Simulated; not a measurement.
# Gaps and forces of random alloy of the zinc-blende GaP-GaAs line, x = 0.25 (64 atoms) up the ladder of functionals, part 3 of 3

Wanted: a ladder of functionals for random alloy of the zinc-blende GaP-GaAs line, x = 0.25 (64 atoms) at one geometry.

Kohn-Sham DFT, PBE, PAW (set soft_2), plane waves.

The cell: 32 Ga, 24 P and 8 As. The host structure and its lattice constant were typed by rule, without a check against the phase diagram. The Brillouin zone is sampled at Γ only, in a cell whose shortest periodic width is 11 Å.

So far. Step 7 (Functional PBEsol): Forces differ from the reference by 16 meV/Å r.m.s., 4.8 % of their size; the pressure by -2.9 GPa and the gap by -0.081 eV. Step 8 (Functional B3LYP): Forces differ from the reference by 16 meV/Å r.m.s., 4.6 % of their size; the pressure by +0.93 GPa and the gap by +1.2 eV. It took 5.9 min and 23 cycles; the reference's time can't be set against it, since the two runs asked for unlike analyses.

### Step 10. The reference in detail

With the settings judged, the reference run is read for its physics.

Length of the force by element:

```csv
element,coordination,atoms,mean length of the force (eV/Å),spread,least,most
As,all,8,0.445,0.138,0.330,0.72
Ga,all,32,0.636,0.306,0.0804,1.17
P,all,24,0.394,0.190,0.0879,0.861
```

Löwdin charges by element (they lack the spilled electrons, 0.023 e an atom on average):

```csv
element,coordination,atoms,mean charge (e),spread,least,most
As,all,8,-0.0238,0.0034,-0.0298,-0.0187
Ga,all,32,0.0795,0.0032,0.073,0.0852
P,all,24,-0.0379,0.0043,-0.0453,-0.0301
```

States in the cell by windows of 1 eV, zero at the Fermi level; the larger projections on atomic orbitals stand beside the total:

```csv
from (eV),to (eV),total,P p,Ga p,Ga s,As p,P s,Ga d
-18,-16,0.0,0.0,0.0,0.0,0.0,0.0,0.0
-16,-15,302.2,0.8,0.4,0.1,0.3,1.1,298.9
-15,-14,17.9,0.0,0.0,0.0,0.0,0.0,17.8
-14,-13,0.2,0.0,0.0,0.1,0.0,0.1,0.0
-13,-12,6.4,0.1,1.0,1.8,0.1,1.1,0.1
-12,-11,24.3,0.7,5.5,4.6,0.3,7.2,0.7
-11,-10,24.7,0.4,6.1,2.9,0.2,12.7,0.7
-10,-9,8.4,0.0,2.5,0.0,0.0,5.4,0.3
-9,-8,0.0,0.0,0.0,0.0,0.0,0.0,0.0
-8,-7,16.4,4.9,1.0,7.8,2.3,0.1,0.0
-7,-6,14.5,4.7,1.2,6.2,1.5,0.5,0.0
-6,-5,19.1,6.0,2.1,6.5,1.9,1.9,0.1
-5,-4,16.0,5.7,1.8,3.6,2.3,1.9,0.1
-4,-3,55.8,25.8,20.0,1.2,7.8,0.3,0.2
-3,-2,24.1,13.2,7.0,0.0,3.6,0.0,0.2
-2,-1,40.1,22.4,10.0,0.0,7.2,0.0,0.3
-1,0,6.0,3.9,0.6,0.0,1.3,0.0,0.1
0,1,10.4,0.6,2.0,4.0,0.2,2.4,0.0
1,2,23.6,3.9,8.6,5.1,1.2,1.6,0.1
2,3,34.0,6.5,10.5,6.6,1.9,3.5,0.0
3,4,15.2,3.4,7.2,1.7,0.7,0.4,0.0
```

The curve was stored every 0.10 eV, coarse against its broadening of 0.08 eV, so these counts are rough.

The stored curve holds about 576 of the 656 electrons; the rest, give or take the few that broadening carries across the Fermi level, lie in deeper levels below its range.

The levels nearest the highest filled one (over half full), pooled over k-points and spins:

```csv
level less the highest filled one (eV),occupation
-1.06,2
-1.06,2
-1.04,2
-0.0415,2
-0.0377,2
0,2
1.14,0
1.31,0
1.33,0
1.35,0
1.36,0
1.59,0
```

Valence density in the ac plane at fractional y = 0.122, with atoms of P and As within 0.2 Å of it. It is the smooth field of the valence electrons, not physical close to the nuclei.

Values in e/Å³, 13 rows by 16 columns, each cell a mean:
```
 0  0  0  0  0  0  0  0  0  0  0  0  0  0  0  0
 0  0  0  0  0  1  0  0  0  0  0  0  0  1  0  0
 0  0  0  0  0  0  0  0  0  0  0  0  0  0  0  0
 0  0  1  0  0  0  0  0  0  0  0  0  0  0  0  0
 0  7 12  1  0  0  0  0  0  1  0  0  0  0  0  0
 0  2  4  0  0  0  0  0  0  1  1  0  0  0  0  0
 0  0  0  0  0  0  0  0  0  0  0  0  0  0  0  0
 0  0  0  0  0  1  1  0  0  0  0  0  0  1  1  0
 0  0  0  0  0  1  0  0  0  0  0  0  0  1  0  0
 0  0  0  0  0  0  0  0  0  0  0  0  0  0  0  0
 0  1  1  0  0  0  0  0  0  1  1  0  0  0  0  0
 0  1  0  0  0  0  0  0  0  1  0  0  0  0  0  0
 0  0  0  0  0  0  0  0  0  0  0  0  0  0  0  0
```
Columns run along a (11.1 Å), rows up along c (11.1 Å). Atoms in or near the plane, at fractional coordinates: P at (0.12, 0.12), P at (0.37, 0.37), As at (0.12, 0.63), P at (0.38, 0.87), P at (0.63, 0.13), P at (0.88, 0.37), P at (0.63, 0.63), P at (0.87, 0.87).

Electrostatic potential energy in the ac plane at fractional y = 0.122, with atoms of P and As within 0.2 Å of it. With pseudopotentials it is smooth inside the atoms' cores, unlike the true potential.

Values in eV, 13 rows by 16 columns, each cell a mean:
```
  9  10  10  10   8  -3  -8   6   9  10  10   9   8  -4  -7   6
 10  10  10  10   4 -39 -51  -5  10  10  10  10   4 -40 -49  -3
  9  10  10   9   7  -6 -11   5   9  10  10   9   7  -6 -11   6
  8   2   1   6   8  10  10   9   8   3   0   7   8  10  10   9
  2   0   4  -1   9  10  11  10   5 -34 -48  -5  10  10  11  10
  5  -3  -2   3   9  10  10  10   7 -13 -23   2   9  10  10  10
  8   8   8   9   9   8   7   8   8   9   9   9   9   8   7   8
  9  10  10  10   5 -27 -34   1  10  10  10  10   6 -25 -35   0
 10  10  10  10   5 -30 -37   0  10  10  10  10   5 -28 -38  -1
  9   9   9   9   8   7   6   9   9   9   9   8   8   7   6   8
  7 -14 -19   4   9  10  10  10   7 -16 -25   2   9  10  10  10
  4 -39 -47  -2  10  11  11  10   5 -35 -46  -4  10  10  11  10
  8   1  -1   7   9  10  10   9   8   4   2   7   9  10  10   9
```
Columns run along a (11.1 Å; values clipped at the 3rd and 97th percentile), rows up along c (11.1 Å). Atoms in or near the plane, at fractional coordinates: P at (0.12, 0.12), P at (0.37, 0.37), As at (0.12, 0.63), P at (0.38, 0.87), P at (0.63, 0.13), P at (0.88, 0.37), P at (0.63, 0.63), P at (0.87, 0.87).

Mean Löwdin charges: As -0.02, Ga +0.08, P -0.04 e. Charges this small depend on the projection, at times even in sign.

### Step 11. Structure statistics

Bonds and neighbours are counted at the geometry of the runs.

Density 4.29 g/cm³, 21.60 Å³ an atom.

g(r), total and by pair (bins of 0.2 Å):

```csv
r (Å),total,Ga-Ga,Ga-P,Ga-As,P-P,P-As,As-As
2.30,2.10,0.00,3.94,4.95,0.00,0.00,0.00
2.50,3.82,0.00,7.90,6.90,0.00,0.00,0.00
2.70,0.00,0.00,0.00,0.00,0.00,0.00,0.00
2.90,0.00,0.00,0.00,0.00,0.00,0.00,0.00
3.10,0.00,0.00,0.00,0.00,0.00,0.00,0.00
3.30,0.00,0.00,0.00,0.00,0.00,0.00,0.00
3.50,0.00,0.00,0.00,0.00,0.00,0.00,0.00
3.70,0.00,0.00,0.00,0.00,0.00,0.00,0.00
3.90,6.59,13.31,0.00,0.00,13.19,12.55,15.55
4.10,0.05,0.00,0.00,0.00,0.35,0.00,0.00
4.30,0.00,0.00,0.00,0.00,0.00,0.00,0.00
4.50,1.16,0.00,2.15,2.77,0.00,0.00,0.00
4.70,3.68,0.00,7.50,6.90,0.00,0.00,0.00
4.90,0.00,0.00,0.00,0.00,0.00,0.00,0.00
5.10,0.00,0.00,0.00,0.00,0.00,0.00,0.00
5.30,0.00,0.00,0.00,0.00,0.00,0.00,0.00
5.50,1.47,2.95,0.00,0.00,3.02,2.69,3.88
5.70,0.19,0.37,0.00,0.00,0.42,0.27,0.55
5.90,0.02,0.00,0.04,0.00,0.00,0.00,0.00
6.10,2.78,0.00,5.56,5.61,0.00,0.00,0.00
6.30,0.00,0.00,0.00,0.00,0.00,0.00,0.00
6.50,0.00,0.00,0.00,0.00,0.00,0.00,0.00
6.70,0.88,1.66,0.00,0.00,1.83,1.87,1.87
6.90,3.56,7.19,0.00,0.00,6.69,7.96,4.05
7.10,0.21,0.00,0.40,0.46,0.00,0.00,0.00
7.30,2.42,0.00,4.85,4.80,0.00,0.00,0.00
7.50,0.00,0.00,0.00,0.00,0.00,0.00,0.00
7.70,0.01,0.00,0.00,0.00,0.03,0.05,0.00
```

Bonds by pair of elements; cutoffs follow the first minimum of g(r), held within bounds set by covalent radii, and pairs that aren't listed don't count as bonded:

```csv
pair A-B,cutoff (Å),bonds,mean length (Å),spread (Å),shortest (Å),B about A,A about B
Ga-P,2.88,96,2.41,0.028,2.32,3,4
Ga-As,2.88,32,2.41,0.024,2.37,1,4
```

How many atoms have how many bonded neighbours:

```csv
element,mean,4
As,4,8
Ga,4,32
P,4,24
```

Rings of the network by King's shortest-path rule, up to 12 atoms, one path for each pair of neighbours; H, halogens, alkali and alkaline-earth atoms are left out, and the last column divides by all other atoms, bonded or not:

```csv
ring size (atoms),rings,per network atom
6,126,1.97
```

First main peaks of g(r), for some of the pairs, lie near 3.94 Å (Ga-Ga), 2.41 Å (Ga-P), 2.41 Å (Ga-As), 3.94 Å (P-P), 3.94 Å (P-As) and 3.94 Å (As-As). With the cutoffs above, all As atoms have 4, all Ga atoms have 4 and all P atoms have 4 bonded neighbours. All rings counted have 6 atoms.

A closer look about Ga1, which bears the longest force: 17 atoms, nearest first, numbered in the order of the input, with positions taken from that point.

```csv
atom,x,y,z,distance (Å),bonds,Löwdin charge (e),Fx,Fy,Fz (eV/Å)
Ga1,0.00,0.00,0.00,0.00,4,0.08,-0.92,0.62,0.39
As28,1.36,-1.38,-1.37,2.37,4,-0.02,0.20,-0.34,0.06
P2,1.34,1.42,1.36,2.38,4,-0.04,0.40,-0.16,0.39
P56,-1.43,-1.36,1.41,2.42,4,-0.04,0.18,-0.14,-0.13
P46,-1.44,1.42,-1.40,2.46,4,-0.04,0.15,-0.21,0.26
Ga13,2.73,0.02,-2.74,3.87,4,0.08,0.56,0.43,0.07
Ga23,2.78,-2.74,0.05,3.90,4,0.08,-0.05,-0.83,-0.06
Ga27,-0.03,-2.76,-2.78,3.91,4,0.08,-0.95,0.09,0.08
Ga7,2.75,2.81,-0.01,3.93,4,0.08,0.16,0.02,0.08
Ga5,2.75,0.00,2.82,3.93,4,0.08,0.30,0.53,-0.84
Ga19,-0.04,-2.76,2.81,3.94,4,0.08,0.03,-0.07,-0.87
Ga11,-0.05,2.79,-2.79,3.94,4,0.08,-0.42,0.51,0.45
Ga39,-2.81,2.77,0.01,3.95,4,0.08,0.01,0.20,0.05
Ga3,0.00,2.78,2.80,3.95,4,0.08,-0.39,0.23,-0.28
Ga37,-2.82,0.01,2.77,3.95,4,0.08,0.20,0.05,0.29
Ga55,-2.81,-2.78,0.02,3.95,4,0.08,0.43,-0.26,0.21
Ga45,-2.84,0.02,-2.76,3.96,4,0.07,0.78,0.21,-0.34
```

The column of bonds counts only the pairs Ga-P within 2.88 Å, Ga-As within 2.88 Å; other neighbours, such as metal atoms beside each other in a compound, aren't counted, and periodic images can show an atom twice.

### Step 12. What came out

* free energy per atom: -2782.2161 eV/atom
* density: 4.293 g/cm³
* pressure: 0.2752 GPa
* r.m.s. force component: 0.3405 eV/Å
* gap (highest filled to lowest empty level): 1.144 eV
* wall time of the 7 DFT runs: 20 min

**Reading.** In order of size, the gap is 0.915 eV (LDA), 1.06 eV (PBEsol), 1.14 eV (PBE), 1.65 eV (r2SCAN), 2.12 eV (HSE06), 2.32 eV (B3LYP) and 2.80 eV (PBE0). Among the changes of functional, dispersion, potentials or spin set against this reference, functional LDA moves the forces most, by 31 meV/Å r.m.s. (9.0 %). The gap changes by +0.98 eV with HSE06.

The highest filled and lowest empty levels differ by 1.14 eV at Γ alone; the mesh holds the band edges only if they fold onto it, so the gap at this level can be narrower or closed, while semilocal functionals tend to narrow gaps against experiment. With the cutoffs above, all As atoms have 4, all Ga atoms have 4 and all P atoms have 4 bonded neighbours.

What to keep in mind: The geometry was built by rule, was displaced at random and isn't relaxed at this level: its force components are 0.34 eV/Å r.m.s.

Measured cost of this study's runs, whether or not they are used above (SCF and DOS, Ga4AsP3, 64 atoms, k-mesh 1×1×1), all on 4 threads of AMD EPYC 7B13 (Zen 3), shared host:

| level | cutoff | wall time |
| --- | --- | --- |
| PBE | 420 eV | 29 s |
| HSE06 | 420 eV | 5.6 min |
| r2SCAN | 500 eV | 58 s |
| LDA | 420 eV | 22 s |
| PBE0 | 420 eV | 6 min |
| PBEsol | 420 eV | 26 s |
| B3LYP | 420 eV | 5.9 min |

[Logs are printed without paths, hosts, clocks, repeated set-up lines and the standing remarks that a program may print on its own settings, such as how far it seeks lower states.]

[Hosts, paths, dates, database ids (printed as entryN), source tags and the programs' standing remarks are cut or masked in the printed files.]
